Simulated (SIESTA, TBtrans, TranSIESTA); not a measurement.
# In chain with an S atom on top of one atom: electron transport, part 2 of 5

How does In chain with an S atom on top of one atom carry current as the voltage rises? The current runs along the third cell vector; the first and last atoms are layers of the leads.

SIESTA 5.4.2, TranSIESTA 5.4.2 and TBtrans 5.4.2; PBE, numerical atomic orbitals (DZP), PseudoDojo norm-conserving files converted to PSML; Green functions with half-infinite leads (the session's first sound run).

So far. Step 2 (Bulk run of the lead): SIESTA lists orbital radii in bohr. The longest on the lead's atoms, 8.35 bohr, is 4.42 Å, so two such orbitals overlap up to 8.83 Å; the nearest atoms of layers two apart are 11.80 Å apart. The projectors of the pseudopotentials let the Hamiltonian reach a little farther than the overlap. Step 3 (Self-consistent junction, 0 V): The open region is not held to a fixed charge; it ends 0.010 electron over neutrality, which is small.

## (4) Transmission at zero bias

This step: PBE, numerical atomic orbitals (DZP), PseudoDojo norm-conserving files converted to PSML; open system by non-equilibrium Green functions (TBtrans 5.4.2).

With the Hamiltonian fixed, the transmission follows on an energy grid along the real axis; no further self-consistency is needed.

TBT.fdf reads:

```
TS.Voltage 0 eV
%block TBT.k
  1 0 0 0.0
  0 1 0 0.0
  0 0 1 0.0
%endblock TBT.k
%block TBT.Contour.line
  from -2.0125 eV to 2.0125 eV
  delta 0.025 eV
  method mid-rule
%endblock TBT.Contour.line
TBT.T.Bulk true
TBT.DOS.Gf true
TBT.T.Eig 3
TBT.Elecs.Eta 0.0001 eV
TBT.DOS.A true
TBT.Current.Orb true
%include DEV.fdf
```

Launch:

```sh
> OMP_NUM_THREADS=1 mpirun -n 4 tbtrans TBT.fdf > main.tbt0.out
```

The program printed:

```text
[set-up: chosen lines alone; mixer, timer, moment and ruler lines and repeats of a warning are left out throughout]
                           *  WELCOME TO TBtrans  *
reinit: Reading from file TBT.fdf
reinit: System Label: DEV
tbt: Number of transport k-points = 1
tbt: Electronic temperature (reference)             =  300.0000 K
tbt: No applied bias
tbt:           >> Electrodes <<
tbt: >> Left
tbt:   Chemical shift                               =    0.000000 eV
tbt:   Electronic temperature                       =  300.000000 K
tbt:   Electrode self-energy imaginary Eta          =  0.1000E-03 eV
tbt: >> Right
tbt:   Chemical shift                               =    0.000000 eV
tbt:   Electronic temperature                       =  300.000000 K
tbt:   Electrode self-energy imaginary Eta          =  0.1000E-03 eV
ts:              >> TBtrans contour <<
 Left principal cell is perfect!
 Right principal cell is perfect!
Region (6): [A]-device
  [ 4 -- 9 ]
  [ 1 -- 3 ]
  [ 4 -- 5 ]
  [ 10 -- 12 ]
  [ 8 -- 9 ]
Region (3): [TRI] device region
tbt: [memory] sum of electrode and sparse: 949.520 kB
tbt: Estimated file size of DEV.TBT.nc: 5.660 MB
[...]
Currents (ensure entire Fermi function window):
Left -> Right, V [V] / I [A]:  0.00000     V /  0.00000     A
Left -> Right, V [V] / P [W]:  0.00000     V /  0.00000     W
```

The job ended after 1.4 s (4 MPI ranks of Arm Neoverse V2, shared host; peak memory 0.18 GiB).

Numbers from this step:

```
transmission at the Fermi level : 1.088
open channels of the lead       : 2.998
conductance                     : 1.085 G₀
thermopower                     : -1.087 μV/K
```

One spin; set to 0 where a lead has no channel. Transmission against energy, zero at the Fermi level:

| energy (eV) | transmission |
| --- | --- |
| -2.000 | 0.301 |
| -1.900 | 0 |
| -1.800 | 0 |
| -1.700 | 0 |
| -1.600 | 0 |
| -1.500 | 0 |
| -1.400 | 0 |
| -1.300 | 0 |
| -1.200 | 0.968 |
| -1.175 | 1.000 |
| -1.100 | 0.860 |
| -1.000 | 0.614 |
| -0.900 | 0.533 |
| -0.800 | 0.574 |
| -0.700 | 0.667 |
| -0.600 | 0.763 |
| -0.500 | 0.838 |
| -0.400 | 0.889 |
| -0.300 | 0.922 |
| -0.200 | 0.945 |
| -0.100 | 1.06 |
| 0.000 | 1.09 |
| 0.100 | 1.09 |
| 0.200 | 1.09 |
| 0.300 | 1.10 |
| 0.400 | 1.10 |
| 0.500 | 1.12 |
| 0.600 | 1.13 |
| 0.700 | 1.16 |
| 0.800 | 1.19 |
| 0.900 | 1.22 |
| 1.000 | 1.27 |
| 1.100 | 1.31 |
| 1.200 | 1.36 |
| 1.300 | 1.42 |
| 1.400 | 1.46 |
| 1.500 | 1.51 |
| 1.600 | 1.55 |
| 1.700 | 1.59 |
| 1.800 | 1.62 |
| 1.900 | 1.65 |
| 2.000 | 1.67 |

Mulliken DOS an atom, one spin over height of the atomic layer and energy from the Fermi level.

log10 of the mean of each cell in states/eV. Values, 12 rows by 5 columns:
```
-0.3 -0.3 -0.7 -0.3 -0.3
-0.5 -0.2 -0.7 -0.2 -0.5
-0.6 -0.2 -0.7 -0.2 -0.6
-0.5 -0.1 -0.7 -0.1 -0.5
-0.2 -0.1 -0.7 -0.1 -0.2
 0.1 -0.1 -0.7 -0.1  0.1
-0.1 -0.3 -0.8 -0.3 -0.1
-1.0 -0.8 -0.5 -0.8 -1.0
-1.1 -0.7 -0.2 -0.7 -1.1
-1.1 -0.7 -0.1 -0.7 -1.1
-2.9 -2.6 -2.2 -2.6 -2.9
-1.9 -1.8 -1.7 -1.8 -1.9
```
Columns: height of the atomic layer (Å) from 10.3 to 22.1; rows upwards: energy from the Fermi level (eV) from -2 to 2.

One spin. The open channels of the lead by energy, zero at the Fermi level:

| energy (eV) | open channels of the lead |
| --- | --- |
| -2.000 | 1.000 |
| -1.900 | 2.0e-6 |
| -1.800 | 1.4e-7 |
| -1.700 | 6.6e-8 |
| -1.600 | 5.7e-8 |
| -1.500 | 7.9e-8 |
| -1.400 | 2.3e-7 |
| -1.300 | 4.4e-4 |
| -1.200 | 1.000 |
| -1.100 | 1.000 |
| -1.000 | 1.000 |
| -0.900 | 1.000 |
| -0.800 | 1.000 |
| -0.700 | 1.000 |
| -0.600 | 1.000 |
| -0.500 | 1.000 |
| -0.400 | 1.000 |
| -0.300 | 1.000 |
| -0.200 | 1.000 |
| -0.100 | 3.00 |
| 0.000 | 3.00 |
| 0.100 | 3.00 |
| 0.200 | 3.00 |
| 0.300 | 3.00 |
| 0.400 | 3.00 |
| 0.500 | 3.00 |
| 0.600 | 3.00 |
| 0.700 | 3.00 |
| 0.800 | 3.00 |
| 0.900 | 3.00 |
| 1.000 | 3.00 |
| 1.100 | 3.00 |
| 1.200 | 3.00 |
| 1.300 | 3.00 |
| 1.400 | 3.00 |
| 1.500 | 3.00 |
| 1.600 | 3.00 |
| 1.700 | 3.00 |
| 1.800 | 3.00 |
| 1.900 | 3.00 |
| 2.000 | 3.00 |

One spin; device region. Table of density of states, device by energy, zero at the Fermi level; read off at these points:

| energy (eV) | density of states, device (states/eV) |
| --- | --- |
| -2.00 | 0.505 |
| -1.90 | 4.9e-4 |
| -1.80 | 3.0e-4 |
| -1.70 | 3.5e-4 |
| -1.60 | 6.5e-4 |
| -1.50 | 0.00798 |
| -1.40 | 0.00263 |
| -1.30 | 0.00851 |
| -1.20 | 2.57 |
| -1.15 | 2.78 |
| -1.10 | 2.67 |
| -1.00 | 2.17 |
| -0.90 | 1.81 |
| -0.80 | 1.58 |
| -0.70 | 1.40 |
| -0.60 | 1.24 |
| -0.50 | 1.09 |
| -0.40 | 0.977 |
| -0.30 | 0.902 |
| -0.20 | 0.897 |
| -0.10 | 5.90 |
| -0.08 | 5.94 |
| 0.00 | 5.58 |
| 0.10 | 4.93 |
| 0.20 | 4.35 |
| 0.30 | 3.86 |
| 0.40 | 3.47 |
| 0.50 | 3.14 |
| 0.60 | 2.88 |
| 0.70 | 2.67 |
| 0.80 | 2.52 |
| 0.90 | 2.41 |
| 1.00 | 2.34 |
| 1.10 | 2.30 |
| 1.20 | 2.29 |
| 1.30 | 2.30 |
| 1.40 | 2.32 |
| 1.50 | 2.35 |
| 1.60 | 2.38 |
| 1.70 | 2.41 |
| 1.80 | 2.44 |
| 1.90 | 2.47 |
| 2.00 | 2.50 |

Table of eigenchannel transmission by energy, zero at the Fermi level:

| energy (eV) | channel 1 | channel 2 | channel 3 |
| --- | --- | --- | --- |
| -2.000 | 0.301 | 1.8e-11 | 3.6e-12 |
| -1.800 | 4.2e-8 | 1.7e-11 | 3.5e-12 |
| -1.600 | 8.6e-8 | 1.8e-11 | 3.4e-12 |
| -1.400 | 7.3e-7 | 1.8e-11 | 3.2e-12 |
| -1.200 | 0.968 | 1.8e-11 | 4.5e-12 |
| -1.000 | 0.614 | 1.8e-11 | 3.6e-12 |
| -0.800 | 0.574 | 1.9e-11 | 3.6e-12 |
| -0.600 | 0.763 | 1.9e-11 | 3.8e-12 |
| -0.400 | 0.889 | 3.5e-11 | 1.9e-11 |
| -0.200 | 0.945 | 6.9e-9 | 9.6e-11 |
| 0.000 | 1.000 | 0.0878 | 4.8e-4 |
| 0.200 | 1.000 | 0.0855 | 0.00793 |
| 0.400 | 1.000 | 0.0783 | 0.0254 |
| 0.600 | 1.000 | 0.0748 | 0.0581 |
| 0.800 | 1.000 | 0.112 | 0.0747 |
| 1.000 | 1.000 | 0.189 | 0.0774 |
| 1.200 | 1.000 | 0.283 | 0.0818 |
| 1.400 | 1.000 | 0.378 | 0.0870 |
| 1.600 | 1.000 | 0.462 | 0.0916 |
| 1.800 | 1.000 | 0.529 | 0.0943 |
| 2.000 | 1.000 | 0.580 | 0.0939 |

The conductance is 1.09 G0. The largest eigenchannels at the Fermi level pass 1.00 and 0.088. By hand: With G0 = 2e²/h = 77.48 µS, G = 1.09 × 77.48 µS = 84.1 µS, a resistance of 11.9 kΩ. The shot noise follows from the channels: F = ΣT(1 − T)/ΣT = 0.0809 / 1.09 = 0.074.

## (5) The open system under bias, case first run, bias 0.2 V

This step: PBE, numerical atomic orbitals (DZP), PseudoDojo norm-conserving files converted to PSML; open system by non-equilibrium Green functions (TranSIESTA 5.4.2).

The lower lead's level is set to +0.1 eV and the upper one's to -0.1 eV. The run starts from the density of the voltage before, since a large jump in bias often fails to converge.

DEV.fdf reads:

```
SystemLabel DEV
NumberOfAtoms 12
NumberOfSpecies 2
%block ChemicalSpeciesLabel
  1 49 In
  2 16 S
%endblock ChemicalSpeciesLabel
LatticeConstant 1.0 Ang
%block LatticeVectors
  9.000000 0.000000 0.000000
  0.000000 9.000000 0.000000
  0.000000 0.000000 32.450000
%endblock LatticeVectors
AtomicCoordinatesFormat Ang
%block AtomicCoordinatesAndAtomicSpecies
  4.500000 4.500000 1.475000 1
  4.500000 4.500000 4.425000 1
  4.500000 4.500000 7.375000 1
  4.500000 4.500000 10.325000 1
  4.500000 4.500000 13.275000 1
  4.500000 4.500000 16.225000 1
  6.803000 4.500000 16.225000 2
  4.500000 4.500000 19.175000 1
  4.500000 4.500000 22.125000 1
  4.500000 4.500000 25.075000 1
  4.500000 4.500000 28.025000 1
  4.500000 4.500000 30.975000 1
%endblock AtomicCoordinatesAndAtomicSpecies
XC.Functional GGA
XC.Authors PBE
PAO.BasisSize DZP
PAO.EnergyShift 0.01 Ry
PAO.SplitNorm 0.15
Mesh.Cutoff 250 Ry
ElectronicTemperature 300 K
Spin non-polarized
MaxSCFIterations 120
SCF.MustConverge true
SCF.DM.Tolerance 0.002
SCF.H.Tolerance 0.03 eV
TS.SCF.DM.Tolerance 0.0001
TS.SCF.H.Tolerance 3.675e-04 Ry
SCF.Mixer.Method Pulay
SCF.Mixer.Weight 0.1
SCF.Mixer.History 4
WriteMullikenPop 1
%block kgrid.MonkhorstPack
  1 0 0 0.0
  0 1 0 0.0
  0 0 5 0.0
%endblock kgrid.MonkhorstPack
%block TS.Elecs
  Left
  Right
%endblock TS.Elecs
%block TS.Elec.Left
  HS ELEC.TSHS
  DM-init bulk
  chemical-potential Left
  semi-inf-direction -A3
  electrode-position 1
  bulk true
  Eta 0.0001 eV
  Out-of-core true
  tbt.Out-of-core false
%endblock TS.Elec.Left
%block TS.Elec.Right
  HS ELEC.TSHS
  DM-init bulk
  chemical-potential Right
  semi-inf-direction +A3
  electrode-position end -1
  bulk true
  Eta 0.0001 eV
  Out-of-core true
  tbt.Out-of-core false
%endblock TS.Elec.Right
%block TS.ChemPots
  Left
  Right
%endblock TS.ChemPots
%block TS.ChemPot.Left
  mu V/2
  contour.eq
    begin
      C-Left
      T-Left
    end
%endblock TS.ChemPot.Left
%block TS.Contour.C-Left
  part circle
  from -40.0 eV + V/2 to -10 kT + V/2
  points 25
  method g-legendre
%endblock TS.Contour.C-Left
%block TS.Contour.T-Left
  part tail
  from prev to inf
  points 10
  method g-fermi
%endblock TS.Contour.T-Left
%block TS.ChemPot.Right
  mu -V/2
  contour.eq
    begin
      C-Right
      T-Right
    end
%endblock TS.ChemPot.Right
%block TS.Contour.C-Right
  part circle
  from -40.0 eV - V/2 to -10 kT - V/2
  points 25
  method g-legendre
%endblock TS.Contour.C-Right
%block TS.Contour.T-Right
  part tail
  from prev to inf
  points 10
  method g-fermi
%endblock TS.Contour.T-Right
TS.Elecs.Neglect.Principal true
TS.Contours.Eq.Pole 2.5 eV
%block TS.Contours.nEq
  neq
%endblock TS.Contours.nEq
%block TS.Contour.nEq.neq
  part line
  from -|V|/2 - 5 kT to |V|/2 + 5 kT
  delta 0.02 eV
  method mid-rule
%endblock TS.Contour.nEq.neq
SaveElectrostaticPotential true
DM.UseSaveDM true
SolutionMethod transiesta
TS.Voltage 0.2 eV
TS.SCF.dQ.Converge false
TS.Contours.nEq.Eta 0.005 eV
```

Launch:

```sh
> OMP_NUM_THREADS=1 mpirun -n 4 siesta DEV.fdf > main.scf0.2.out
```

The program printed:

```text
[set-up: chosen lines alone; mixer, timer, moment and ruler lines and repeats of a warning are left out throughout]
                           *  WELCOME TO SIESTA  *
reinit: Reading from file DEV.fdf
reinit: System Label: DEV
Semicore shell(s) with 10 electrons included in the valence for In
# WARNING: This information might be incomplete!
siesta: System type = slab
initatomlists: Number of atoms, orbitals, and projectors:     12   211   216
redata: Spin configuration                          = none
redata: Mesh Cutoff                                 =   250.0000 Ry
redata: Max. number of SCF Iter                     =      120
Total number of electrons:   149.000000
siesta: k-grid: Number of k-points = 3
ts: Voltage                                         =    0.2000 Volts
ts: Electronic temperature                          =  300.000000 K
ts: Solution method                                 =    BTD
ts:           >> Electrodes <<
ts: >> Left
ts:   Semi-infinite direction for electrode         = negative wrt. E3
ts:   Chemical shift                                =    0.100000 eV
ts:   Electronic temperature                        =  300.000000 K
ts:   Bulk H, S in electrode region                 =    T
ts: >> Right
ts:   Semi-infinite direction for electrode         = positive wrt. E3
ts:   Chemical shift                                =   -0.100000 eV
ts:   Electronic temperature                        =  300.000000 K
ts:   Bulk H, S in electrode region                 =    T
ts:            >> Residual contour <<
ts:    Number of poles                              =   16
ts:    Number of poles                              =   16
ts:          >> Equilibrium contour <<
ts:         >> non-Equilibrium contour <<
 Left principal cell is perfect!
 Right principal cell is perfect!
Attempting to read DM, EDM from TSDE file... Succeeded...
                     *  WELCOME TO TRANSIESTA  *
InitMesh: MESH = 90 x 90 x 320 = 2592000
InitMesh: Mesh cutoff (required, used) =   250.000   268.765 Ry
[...]
transiesta: Charge distribution, target =    149.00000
Total charge                  [Q]  :    149.00964
Device                        [D]  :     70.15789
Left                          [E1] :    38.15979
Left                 / device [C1] :     0.84598
Right                         [E2] :    38.15979
Right                / device [C2] :     0.84598
Other                         [O]  :      0.84021
Excess charge                [dQ]  :  9.63799E-03
ts-q:         D        E1        C1        E2        C2         dQ
ts-q:    70.244    38.160     0.929    38.160     0.752  0.842E-01
[...]
iscf     Eharris(eV)        E_KS(eV)     FreeEng(eV)     dDmax    Ef(eV) dHmax(eV)
ts-scf:    1   -24584.603470   -24586.682566   -24586.682566  0.110263 -3.325823  3.973854
ts-q:    70.390    38.160     0.283    38.160     1.124 -0.431E-01
ts-scf:    2   -24527.912882   -24569.924898   -24569.924898  0.469551 -3.325823 14.243455
ts-q:    69.748    38.160     0.802    38.160     0.811 -0.479E+00
ts-scf:    3   -24585.306570   -24585.549633   -24585.549633  0.417319 -3.325823  2.685491
ts-q:    70.044    38.160     0.841    38.160     0.849 -0.106E+00
ts-scf:    4   -24589.028017   -24587.292874   -24587.292874  0.038993 -3.325823  1.003991
ts-q:    70.088    38.160     0.843    38.160     0.844 -0.648E-01
ts-scf:    5   -24587.486386   -24587.390249   -24587.390249  0.009472 -3.325823  0.588636
ts-q:    70.169    38.160     0.849    38.160     0.845  0.228E-01
ts-scf:    6   -24587.913710   -24587.660102   -24587.660102  0.013718 -3.325823  0.069688
ts-q:    70.157    38.160     0.847    38.160     0.843  0.747E-02
ts-scf:    7   -24587.531530   -24587.595825   -24587.595825  0.002385 -3.325823  0.032113
ts-q:    70.159    38.160     0.847    38.160     0.844  0.952E-02
ts-scf:    8   -24587.599546   -24587.597666   -24587.597666  0.000998 -3.325823  0.028036
ts-q:    70.159    38.160     0.847    38.160     0.843  0.901E-02
ts-scf:    9   -24587.587310   -24587.592518   -24587.592518  0.000478 -3.325823  0.016704
ts-q:    70.159    38.160     0.847    38.160     0.843  0.864E-02
ts-scf:   10   -24587.587804   -24587.590162   -24587.590162  0.000707 -3.325823  0.013343
ts-q:    70.159    38.160     0.847    38.160     0.843  0.942E-02
ts-scf:   11   -24587.593258   -24587.591741   -24587.591741  0.000539 -3.325823  0.005319
ts-q:    70.159    38.160     0.847    38.160     0.843  0.928E-02
ts-scf:   12   -24587.593814   -24587.592768   -24587.592768  0.000494 -3.325823  0.003381
ts-q:    70.160    38.160     0.847    38.160     0.844  0.101E-01
ts-scf:   13   -24587.602654   -24587.597711   -24587.597711  0.000207 -3.325823  0.003682
ts-q:    70.159    38.160     0.847    38.160     0.844  0.981E-02
ts-scf:   14   -24587.593979   -24587.595849   -24587.595849  0.000149 -3.325823  0.001035
ts-q:    70.159    38.160     0.847    38.160     0.844  0.984E-02
ts-scf:   15   -24587.596312   -24587.596078   -24587.596078  0.000064 -3.325823  0.000715
SCF Convergence by DM+H criterion
max |DM_out - DM_in|         :     0.0000640596
max |H_out - H_in|      (eV) :     0.0007146004
     Q(TS) - Q(dev)          :     0.0098422476
SCF cycle converged after 15 iterations
[...]
siesta: E_KS(eV) =           -20165.0261
[...]
Max    0.872530    constrained
[...]
Max    0.872530    constrained
[...]
transiesta: Charge distribution, target =    149.00000
Total charge                  [Q]  :    149.00984
Device                        [D]  :     70.15944
Left                          [E1] :    38.15979
Left                 / device [C1] :     0.84697
Right                         [E2] :    38.15979
Right                / device [C2] :     0.84364
Other                         [O]  :      0.84021
Excess charge                [dQ]  :  9.84225E-03
[...]
siesta: Final energy (eV):
siesta:  Band Struct. =   -2227.480915
siesta:       Kinetic =   12654.076569
siesta:       Hartree =   12934.261639
siesta:         Edftu =       0.000000
siesta:       Eso     =       0.000000
siesta:    Ext. field =       0.000000
siesta:         Exch. =   -5714.473414
siesta:         Corr. =    -358.616079
siesta:     Bulk bias =       0.000000
siesta:   Exch.-corr. =   -6073.089493
siesta:  Ion-electron =  -37222.125198
siesta:       Ion-ion =   -2458.149568
siesta:       Ekinion =       0.000000
siesta: D3 dispersion =       0.000000
siesta:         Total =  -20165.026051
ts:         E-dN  =      -0.452648
ts:     Band Stru =   -1049.484372
ts:       Kinetic =    5812.219621
ts:      Ion-elec =  -34802.838278
ts:         Total =  -24587.596078
siesta:         Fermi =      -3.325823
siesta: Atomic forces (eV/Ang):
siesta:      1   -0.000064   -0.000000   -0.088504
siesta:      2   -0.003327   -0.000000    0.003329
siesta:      3    0.036587    0.000000    0.102309
siesta:      4   -0.026093    0.000000   -0.410231
siesta:      5    0.118787    0.000000    0.389182
siesta:      6   -0.872530   -0.000000   -0.043194
siesta:      7    0.563836   -0.000000    0.073148
siesta:      8    0.188212   -0.000000   -0.526657
siesta:      9   -0.043936   -0.000000    0.391743
siesta:     10    0.038316   -0.000000    0.159675
siesta:     11   -0.000224   -0.000000    0.003775
siesta:     12   -0.000044    0.000000   -0.087085
siesta: ----------------------------------------
siesta:    Tot   -0.000480   -0.000000   -0.032510
[...]
WARNING: BASIS_ENTHALPY and BASIS_HARRIS_ENTHALPY files are deprecated. They will be removed in future releases.
[...]
Mulliken Atomic Populations:
Atom #   charge [q] valence [e]  Species
     1     0.000000   13.000000  In
     2    -0.000260   13.000260  In
     3    -0.003117   13.003117  In
     4     0.004133   12.995867  In
     5     0.155911   12.844089  In
     6    -0.190950   13.190950  In
     7    -0.147961    6.147961  S
     8     0.161723   12.838277  In
     9     0.012396   12.987604  In
    10    -0.001717   13.001717  In
    11     0.000000   13.000000  In
    12    -0.000000   13.000000  In
--------------------
 Total    -0.009842
[...]
dhscf: Vacuum level (max, mean) =    0.937159    0.085978 eV
[...]
Job completed
Job completed
```

The job ended after 16 s (4 MPI ranks; peak memory 1.1 GiB).

This step gave:

```
excess charge of the open region : 0.00984 e
```

Electrostatic, mean over the points within 1.5 Å of the atoms' projections. Table of potential energy less that at 0 V, bias 0.2 V by z:

| z (Å) | potential energy less that at 0 V, bias 0.2 V (eV) |
| --- | --- |
| 0 | 0.1000 |
| 1 | 0.1000 |
| 2 | 0.0999 |
| 3 | 0.0998 |
| 4 | 0.0997 |
| 5 | 0.0996 |
| 6 | 0.0995 |
| 7 | 0.0988 |
| 8 | 0.0974 |
| 9 | 0.0948 |
| 10 | 0.0964 |
| 11 | 0.0787 |
| 12 | 0.0585 |
| 13 | 0.0458 |
| 14 | 0.0262 |
| 15 | 0.00477 |
| 16 | -1.1e-4 |
| 17 | -0.00716 |
| 18 | -0.0241 |
| 19 | -0.0485 |
| 20 | -0.0609 |
| 21 | -0.0755 |
| 22 | -0.0962 |
| 23 | -0.102 |
| 24 | -0.101 |
| 25 | -0.101 |
| 26 | -0.101 |
| 27 | -0.101 |
| 28 | -0.101 |
| 29 | -0.101 |
| 30 | -0.101 |
| 31 | -0.101 |
| 32 | -0.101 |

The open region is not held to a fixed charge; it ends 0.0098 electron over neutrality, which is small.

(Continued in part 3 of 5.)

[Logs are printed without paths, hosts, clocks, repeated set-up lines and the standing remarks that a program may print on its own settings, such as how far it seeks lower states.]

[Hosts, paths, dates, database ids (printed as entryN), source tags and the programs' standing remarks are cut or masked in the printed files.]

[The hand estimate by Mott's formula is printed only where it lies within 25 % of the full integral.]
